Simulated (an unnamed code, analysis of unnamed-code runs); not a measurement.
# Preparing Li2O (Fm-3m) as a host crystal, part 2 of 2

Aim: the runs on the perfect crystal Li2O (Fm-3m) that a defect calculation needs first.

unnamed code; plane-wave PAW DFT, LDA; single point of the host's primitive cell on a dense mesh (the session's first sound run).

So far: The starting structure; Primitive cell on a dense mesh; Self-consistent run; Defect free supercell relaxed from its symmetric sites.

## (5) Defect free supercell relaxed from displaced atoms

This step: plane-wave PAW DFT, LDA; relaxation of the defect-free supercell from random displacements, a test of the host's stability (unnamed code).

File pristine.rattled/input.yaml:

```yaml
crystal:
  lattice:
    - [8.9878157545, 0.0, 0.0]
    - [0.0, 8.9878157545, 0.0]
    - [0.0, 0.0, 8.9878157545]
  atoms:
    - { symbol: Li, position: [0.125, 0.125, 0.375] }
    - { symbol: Li, position: [0.125, 0.375, 0.125] }
    - { symbol: Li, position: [0.375, 0.125, 0.125] }
    - { symbol: Li, position: [0.375, 0.375, 0.375] }
    - { symbol: Li, position: [0.125, 0.125, 0.125] }
    - { symbol: Li, position: [0.125, 0.375, 0.375] }
    - { symbol: Li, position: [0.375, 0.125, 0.375] }
    - { symbol: Li, position: [0.375, 0.375, 0.125] }
    - { symbol: O, position: [0.0, 0.0, 0.0] }
    - { symbol: O, position: [0.0, 0.25, 0.25] }
    - { symbol: O, position: [0.25, 0.0, 0.25] }
    - { symbol: O, position: [0.25, 0.25, 0.0] }
    - { symbol: Li, position: [0.125, 0.125, 0.875] }
    - { symbol: Li, position: [0.125, 0.375, 0.625] }
    - { symbol: Li, position: [0.375, 0.125, 0.625] }
    - { symbol: Li, position: [0.375, 0.375, 0.875] }
    - { symbol: Li, position: [0.125, 0.125, 0.625] }
    - { symbol: Li, position: [0.125, 0.375, 0.875] }
    - { symbol: Li, position: [0.375, 0.125, 0.875] }
    - { symbol: Li, position: [0.375, 0.375, 0.625] }
    - { symbol: O, position: [0.0, 0.0, 0.5] }
    - { symbol: O, position: [0.0, 0.25, 0.75] }
    - { symbol: O, position: [0.25, 0.0, 0.75] }
    - { symbol: O, position: [0.25, 0.25, 0.5] }
    - { symbol: Li, position: [0.125, 0.625, 0.375] }
    - { symbol: Li, position: [0.125, 0.875, 0.125] }
    - { symbol: Li, position: [0.375, 0.625, 0.125] }
    - { symbol: Li, position: [0.375, 0.875, 0.375] }
    - { symbol: Li, position: [0.125, 0.625, 0.125] }
    - { symbol: Li, position: [0.125, 0.875, 0.375] }
[... 60 atom lines left out ...]
    - { symbol: Li, position: [0.875, 0.625, 0.875] }
    - { symbol: Li, position: [0.875, 0.875, 0.625] }
    - { symbol: O, position: [0.5, 0.5, 0.5] }
    - { symbol: O, position: [0.5, 0.75, 0.75] }
    - { symbol: O, position: [0.75, 0.5, 0.75] }
    - { symbol: O, position: [0.75, 0.75, 0.5] }
basis:
  ecutwfc: 420
  xc_grid: 2
hamiltonian:
  xc: lda
kpoints:
  mp_grid: { grid: [1, 1, 1] }
scf:
  occupations: { method: fermi_dirac, width: 0.01 }
  max_iter: 80
output:
  forces: true
relax:
  f_tol: 0.01
  max_steps: 120
  random_displacement: { amplitude: 0.08, seed: 57 }
checkpoint:
  write: "../pristine.rattled.run"
  compress: false
  write_wavefunctions: false
  write_every: 100000
```

Started as:

```console
dft run input.yaml --threads 4 --pin off --max-ram 7536MiB --backend cpu --events-out ev --progress --plain --runs-dir out
```

Numbers of over 12 decimals in the logs are rounded to 6 here.

Output:

```text
[...]
Crystal: 96 atoms, lattice volume = 726.043 Å³
Basis set: ecut = 420 eV, 14147 PW (Γ), exchange–correlation on 128×128×128 points (8 copies of the dense FFT grid, shifted against one another)
Bands: 288, of which v1, the nominal top of the filled ones, is band 192 counted from 1 (191 counted from 0)
Symmetry: 1 space group operations
k-points: 1
[...]
SCF iter   1: F=—  HF=-30779.559882 eV  |F-HF|=—  |Δ(HF+E_count)|=         —  Δρ=1.65e-2  dr2=1.68e0  ethr=1.77e-3  ⟨swp⟩=6.0  Hψ=1218  notcnv=0  defer=45
[...]
SCF iter   6: F=-30778.797967 eV  HF=-30778.797969 eV  |F-HF|=1.40e-6  |Δ(HF+E_count)|=   1.46e-6  Δρ=1.49e-5  dr2=1.62e-6  ethr=6.51e-10  ⟨swp⟩=4.0  Hψ=695  notcnv=0
SCF 1 converged in 6 iterations: F = -30778.797967 eV  dr2 = 1.62e-6
[...]
relax step   1: F+E_penalty+E_count = -30778.79796725 eV  Δ(F+E_penalty+E_count) = +0.000e0 eV  max|allowed force component| = 1.124e0 eV/Å  Δτ_max = 0.0000 Å  (6 SCF iters, dr2 threshold 2.50e-6 eV, accepted)
[... the SCF cycles and remarks between the steps are left out from here to the last step ...]
relax step   2: F+E_penalty+E_count = -30780.19237501 eV  Δ(F+E_penalty+E_count) = -1.394e0 eV  max|allowed force component| = 7.835e-1 eV/Å  Δτ_max = 0.0526 Å  (6 SCF iters, dr2 threshold 7.90e-5 eV, accepted)
relax step   3: F+E_penalty+E_count = -30781.20214867 eV  Δ(F+E_penalty+E_count) = -1.010e0 eV  max|allowed force component| = 1.551e-2 eV/Å  Δτ_max = 0.0775 Å  (6 SCF iters, dr2 threshold 3.84e-5 eV, accepted)
relax step   4: F+E_penalty+E_count = -30781.20214901 eV  Δ(F+E_penalty+E_count) = -3.374e-7 eV  max|allowed force component| = 1.551e-2 eV/Å  Δτ_max = 0.0000 Å  (7 SCF iters, accepted)
SCF iter   1: F=—  HF=-30781.202518 eV  |F-HF|=—  |Δ(HF+E_count)|=         —  Δρ=4.57e-4  dr2=6.66e-4  ethr=6.60e-6  ⟨swp⟩=2.0  Hψ=453  notcnv=0  defer=92
[...]
SCF iter   6: F=-30781.203560 eV  HF=-30781.203560 eV  |F-HF|=2.95e-10  |Δ(HF+E_count)|=   1.12e-9  Δρ=1.92e-7  dr2=5.02e-10  ethr=1.78e-12  ⟨swp⟩=1.0  Hψ=613  notcnv=0
SCF 5 converged in 6 iterations: F = -30781.203560 eV  dr2 = 5.02e-10
relax step   5: F+E_penalty+E_count = -30781.20355974 eV  Δ(F+E_penalty+E_count) = -1.411e-3 eV  max|allowed force component| = 6.888e-4 eV/Å  Δτ_max = 0.0082 Å  (6 SCF iters, accepted)
SCF converged after 6 iterations
Free energy (F): -30781.203560 eV
[...]
Internal energy: -30781.203560 eV  (E = F + TS)
E sigma→0 (E₀):  -30781.203560 eV
Fermi energy:    5.628486 eV
[...]
--- Forces (eV/Å), atoms counted from 1 ---
  atom   1  Li    -0.00011726     0.00018924    -0.00027375
  atom   2  Li    -0.00003243    -0.00036189    -0.00051886
  atom   3  Li     0.00025885     0.00044686    -0.00067988
  atom   4  Li    -0.00029722    -0.00022591     0.00005829
  atom   5  Li     0.00013321    -0.00029011    -0.00022325
  atom   6  Li    -0.00013488     0.00027765    -0.00017615
  atom   7  Li     0.00006129    -0.00004087    -0.00050180
  atom   8  Li    -0.00014480     0.00052220     0.00021898
  atom   9  O      0.00001217    -0.00005626    -0.00001482
  atom  10  O     -0.00001441    -0.00005243    -0.00005071
  atom  11  O     -0.00007647    -0.00007448    -0.00002649
  atom  12  O      0.00009373     0.00001499     0.00000683
  atom  13  Li     0.00007196    -0.00053283    -0.00042314
  atom  14  Li     0.00011424     0.00000562    -0.00023927
  atom  15  Li    -0.00003790     0.00014788    -0.00047097
  atom  16  Li     0.00001208    -0.00046989     0.00024855
  atom  17  Li     0.00005832    -0.00005626    -0.00039679
  atom  18  Li    -0.00012459    -0.00055380    -0.00034831
  atom  19  Li     0.00026373    -0.00049133    -0.00061032
  atom  20  Li     0.00011713     0.00015782     0.00026206
  atom  21  O     -0.00009230     0.00002842     0.00002929
  atom  22  O      0.00015970    -0.00015130    -0.00006903
  atom  23  O      0.00001619    -0.00009196    -0.00005416
  atom  24  O      0.00004551    -0.00001715    -0.00019748
  atom  25  Li     0.00051983     0.00016265     0.00012399
  atom  26  Li    -0.00004678    -0.00013786     0.00002289
  atom  27  Li    -0.00011183     0.00025063     0.00042379
  atom  28  Li    -0.00045119     0.00009237     0.00001092
  atom  29  Li    -0.00025443    -0.00020762     0.00023404
  atom  30  Li    -0.00013675     0.00012450    -0.00004186
  atom  31  Li     0.00061716    -0.00001861     0.00038177
  atom  32  Li    -0.00006359     0.00003361    -0.00006991
  atom  33  O      0.00014201    -0.00014084     0.00007419
  atom  34  O      0.00005839    -0.00006831     0.00000785
  atom  35  O      0.00019373     0.00013504     0.00021358
  atom  36  O      0.00003554     0.00002384     0.00009573
  atom  37  Li     0.00022866    -0.00062981     0.00000432
  atom  38  Li     0.00010803    -0.00007386     0.00010850
  atom  39  Li    -0.00030742     0.00005812     0.00027127
  atom  40  Li    -0.00061142    -0.00034414    -0.00015532
[...]
atom  85  Li     0.00008243     0.00045153     0.00022170
  atom  86  Li     0.00014242     0.00015406     0.00012830
  atom  87  Li    -0.00044667     0.00026778     0.00000454
  atom  88  Li    -0.00059088    -0.00004466     0.00009351
  atom  89  Li    -0.00033069     0.00013559     0.00007991
  atom  90  Li    -0.00048032     0.00034803     0.00002168
  atom  91  Li     0.00034701     0.00003495    -0.00024045
  atom  92  Li     0.00007606     0.00025371    -0.00001416
  atom  93  O      0.00013880     0.00001603     0.00019056
  atom  94  O     -0.00007139     0.00003858     0.00011022
  atom  95  O      0.00009880    -0.00003169     0.00004001
  atom  96  O      0.00004131     0.00006685     0.00007889
  max |Σ_I F_I| component: 2.60e-6 eV/Å
--- Relaxed structure (5 steps of the walk, 5 accepted, 0 SCFs on fresh bases) ---
  F+E_penalty+E_count = -30781.20355974 eV   max|allowed force component| = 6.888e-4 eV/Å
  atoms:
    - { symbol: Li, position: [0.124695, 0.124907, 0.375634] }
    - { symbol: Li, position: [0.124688, 0.374941, 0.125635] }
    - { symbol: Li, position: [0.374684, 0.124898, 0.125651] }
    - { symbol: Li, position: [0.374701, 0.374921, 0.375603] }
    - { symbol: Li, position: [0.124686, 0.124940, 0.125633] }
    - { symbol: Li, position: [0.124699, 0.374905, 0.375630] }
    - { symbol: Li, position: [0.374691, 0.124918, 0.375649] }
    - { symbol: Li, position: [0.374692, 0.374896, 0.125601] }
    - { symbol: O, position: [-0.000303, -6.691294610921227e-5, 0.000615] }
    - { symbol: O, position: [-0.000309, 0.249923, 0.250619] }
    - { symbol: O, position: [0.249696, -8.094333057157338e-5, 0.250624] }
    - { symbol: O, position: [0.249688, 0.249931, 0.000625] }
    - { symbol: Li, position: [0.124684, 0.124955, 0.875637] }
    - { symbol: Li, position: [0.124680, 0.374923, 0.625631] }
    - { symbol: Li, position: [0.374694, 0.124911, 0.625647] }
    - { symbol: Li, position: [0.374692, 0.374944, 0.875599] }
    - { symbol: Li, position: [0.124691, 0.124925, 0.625637] }
    - { symbol: Li, position: [0.124696, 0.374956, 0.875633] }
    - { symbol: Li, position: [0.374681, 0.124944, 0.875651] }
    - { symbol: Li, position: [0.374680, 0.374910, 0.625600] }
    - { symbol: O, position: [-0.000304, -8.507195446896633e-5, 0.500615] }
    - { symbol: O, position: [-0.000313, 0.249925, 0.750620] }
    - { symbol: O, position: [0.249697, -6.933541956211797e-5, 0.750624] }
    - { symbol: O, position: [0.249690, 0.249916, 0.500627] }
    - { symbol: Li, position: [0.124657, 0.624907, 0.375601] }
    - { symbol: Li, position: [0.124696, 0.874936, 0.125610] }
    - { symbol: Li, position: [0.374701, 0.624901, 0.125584] }
    - { symbol: Li, position: [0.374712, 0.874914, 0.375614] }
    - { symbol: Li, position: [0.124704, 0.624938, 0.125598] }
    - { symbol: Li, position: [0.124706, 0.874909, 0.375611] }
    - { symbol: Li, position: [0.374654, 0.624917, 0.375585] }
    - { symbol: Li, position: [0.374695, 0.874906, 0.125616] }
    - { symbol: O, position: [-0.000311, 0.499934, 0.000610] }
    - { symbol: O, position: [-0.000309, 0.749924, 0.250608] }
    - { symbol: O, position: [0.249685, 0.499915, 0.250604] }
    - { symbol: O, position: [0.249699, 0.749931, 0.000604] }
    - { symbol: Li, position: [0.124681, 0.624958, 0.875603] }
    - { symbol: Li, position: [0.124687, 0.874924, 0.625607] }
    - { symbol: Li, position: [0.374713, 0.624913, 0.625587] }
    - { symbol: Li, position: [0.374729, 0.874940, 0.875617] }
    - { symbol: Li, position: [0.124714, 0.624923, 0.625602] }
    - { symbol: Li, position: [0.124728, 0.874957, 0.875605] }
    - { symbol: Li, position: [0.374685, 0.624941, 0.875587] }
    - { symbol: Li, position: [0.374685, 0.874915, 0.625617] }
    - { symbol: O, position: [-0.000313, 0.499913, 0.500612] }
    - { symbol: O, position: [-0.000300, 0.749925, 0.750607] }
    - { symbol: O, position: [0.249693, 0.499931, 0.750608] }
    - { symbol: O, position: [0.249690, 0.749914, 0.500604] }
    - { symbol: Li, position: [0.624690, 0.124902, 0.375615] }
    - { symbol: Li, position: [0.624689, 0.374922, 0.125608] }
    - { symbol: Li, position: [0.874685, 0.124928, 0.125613] }
    - { symbol: Li, position: [0.874698, 0.374921, 0.375603] }
    - { symbol: Li, position: [0.624685, 0.124919, 0.125613] }
    - { symbol: Li, position: [0.624702, 0.374900, 0.375604] }
    - { symbol: Li, position: [0.874694, 0.124921, 0.375611] }
    - { symbol: Li, position: [0.874688, 0.374927, 0.125595] }
    - { symbol: O, position: [0.499696, -8.771874623294112e-5, 0.000619] }
    - { symbol: O, position: [0.499691, 0.249910, 0.250617] }
    - { symbol: O, position: [0.749695, -8.292561912484286e-5, 0.250609] }
    - { symbol: O, position: [0.749688, 0.249915, 0.000609] }
[...]
- { symbol: O, position: [0.499694, -9.099862266632707e-5, 0.500619] }
    - { symbol: O, position: [0.499689, 0.249912, 0.750617] }
    - { symbol: O, position: [0.749696, -9.479396323821216e-5, 0.750609] }
    - { symbol: O, position: [0.749690, 0.249908, 0.500610] }
[...]
- { symbol: Li, position: [0.624701, 0.624920, 0.125597] }
    - { symbol: Li, position: [0.624711, 0.874903, 0.375603] }
    - { symbol: Li, position: [0.874657, 0.624921, 0.375616] }
    - { symbol: Li, position: [0.874698, 0.874932, 0.125603] }
    - { symbol: O, position: [0.499692, 0.499914, 0.000601] }
    - { symbol: O, position: [0.499689, 0.749911, 0.250602] }
    - { symbol: O, position: [0.749686, 0.499917, 0.250606] }
    - { symbol: O, position: [0.749699, 0.749917, 0.000606] }
    - { symbol: Li, position: [0.624685, 0.624889, 0.875595] }
    - { symbol: Li, position: [0.624686, 0.874904, 0.625603] }
    - { symbol: Li, position: [0.874715, 0.624899, 0.625614] }
    - { symbol: Li, position: [0.874728, 0.874922, 0.875606] }
    - { symbol: Li, position: [0.624713, 0.624905, 0.625597] }
    - { symbol: Li, position: [0.624725, 0.874891, 0.875605] }
    - { symbol: Li, position: [0.874679, 0.624921, 0.875617] }
    - { symbol: Li, position: [0.874687, 0.874899, 0.625607] }
    - { symbol: O, position: [0.499686, 0.499909, 0.500599] }
    - { symbol: O, position: [0.499701, 0.749913, 0.750601] }
    - { symbol: O, position: [0.749690, 0.499908, 0.750604] }
    - { symbol: O, position: [0.749692, 0.749908, 0.500604] }
```

Wall time 13 s (4 threads of AMD EPYC 9B14 (Zen 4), shared host); peak memory 0.95 GiB; 46 s of CPU time.

Step by step:

```tsv
step	energy less that of the first step (eV)	largest force component (eV/Å)
1	0.0000	1.1242
2	-1.3944	0.7835
3	-2.4042	0.0155
4	-2.4042	0.0155
5	-2.4056	0.0007
```

The relaxation ends 25 meV an atom lower than the displaced start, with a largest force component of 6.9e-4 eV/Å.

## (6) Results

```yaml
supercell_relaxed_in_its_symmetry_less_the_displaced_and_relaxed_one: 0.000 eV
energy_an_atom_at_the_zone_centre_alone_less_that_on_the_dense_mesh: 0.003 eV
```

In words: Step 5: The energy fell by 2.406 eV from the randomly displaced start; the atoms end within 0.005 Å of the sites as typed, once the mean shift is taken out. The displaced cell ends within 0.01 eV of the symmetric one relaxed in its symmetry, so no lower structure shows in this supercell. All at zero temperature.

[Logs are printed without paths, hosts, clocks, repeated set-up lines and the standing remarks that a program may print on its own settings, such as how far it seeks lower states.]

[Hosts, paths, dates, database ids (printed as entryN), source tags and the programs' standing remarks are cut or masked in the printed files.]

[Runs of the host that timed out are not shown.]

[For some hosts the program warned that the k-mesh of the response run may be too coarse for force constants and the static dielectric constant; such warnings are not always shown.]
